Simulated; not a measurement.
Planning a run of the program on WSeTe/WSeTe (multilayer of trigonal-prismatic sheets). The input:

```yaml
crystal:
  lattice:
    - [3.3381685481, 0.0, 0.0]
    - [-1.6690842741, 2.8909387648, 0.0]
    - [0.0, 0.0, 43.1]
  atoms:
    - { symbol: W, position: [0.3333333333, 0.6666666667, 0.4280270667] }
    - { symbol: Se, position: [0.6666666667, 0.3333333333, 0.4658716823] }
    - { symbol: Te, position: [0.6666666667, 0.3333333333, 0.3844473723] }
    - { symbol: W, position: [0.6666666667, 0.3333333333, 0.5777427497] }
    - { symbol: Se, position: [0.3333333333, 0.6666666667, 0.6155526277] }
    - { symbol: Te, position: [0.3333333333, 0.6666666667, 0.5340792622] }
  periodic: [true, true, false]
kpoints:
  mp_grid: { grid: [6, 6, 1] }
  band_path:
    path:
      - [0, 0, 0]
      - [0.5, 0, 0]
      - [0.3333333333333, 0.3333333333333, 0]
      - [0, 0, 0]
    npoints: 10
hamiltonian:
  xc: pbesol
  pseudopotentials: { kind: paw, paw: { folder: soft_1 }, xc_functional: pbe }
scf:
  occupations: { method: fermi_dirac, width: 0.02 }
  n_extra_bands: 6
output:
  eigenvalues: true
  forces: true
  stress: true
  write_density: true
  write_potential: true
  elf: true
  volumetric_format: npy
```

```sh
dft run input.yaml --threads 4 --pin off --max-ram 17510MiB --backend cpu --events-out ev --progress --plain --runs-dir out
```

Q: How long will it take on 4 threads of Arm Neoverse V1, shared host, and how much memory?

It took 18 s; on shared hardware allow 8.8 s to 35 s. Peak host memory was 1.1 GiB. The sizes that set the cost: 8245 plane waves a state, 7 irreducible k points and 15 SCF cycles.

[Paths, hosts, dates, memory and timing lines, banners, echoed tables and standing remarks are left out of the program output.]

[Logs are printed without paths, hosts, clocks, repeated set-up lines and the standing remarks that a program may print on its own settings, such as how far it seeks lower states.]

[Runs of the session that timed out or met a known fault of the program may be left out.]

[Cells called generated may have been cut or substituted from an entry of the Crystallography Open Database or the Materials Project.]

[Hosts, paths, dates, database ids (printed as entryN), source tags and the programs' standing remarks are cut or masked in the printed files.]
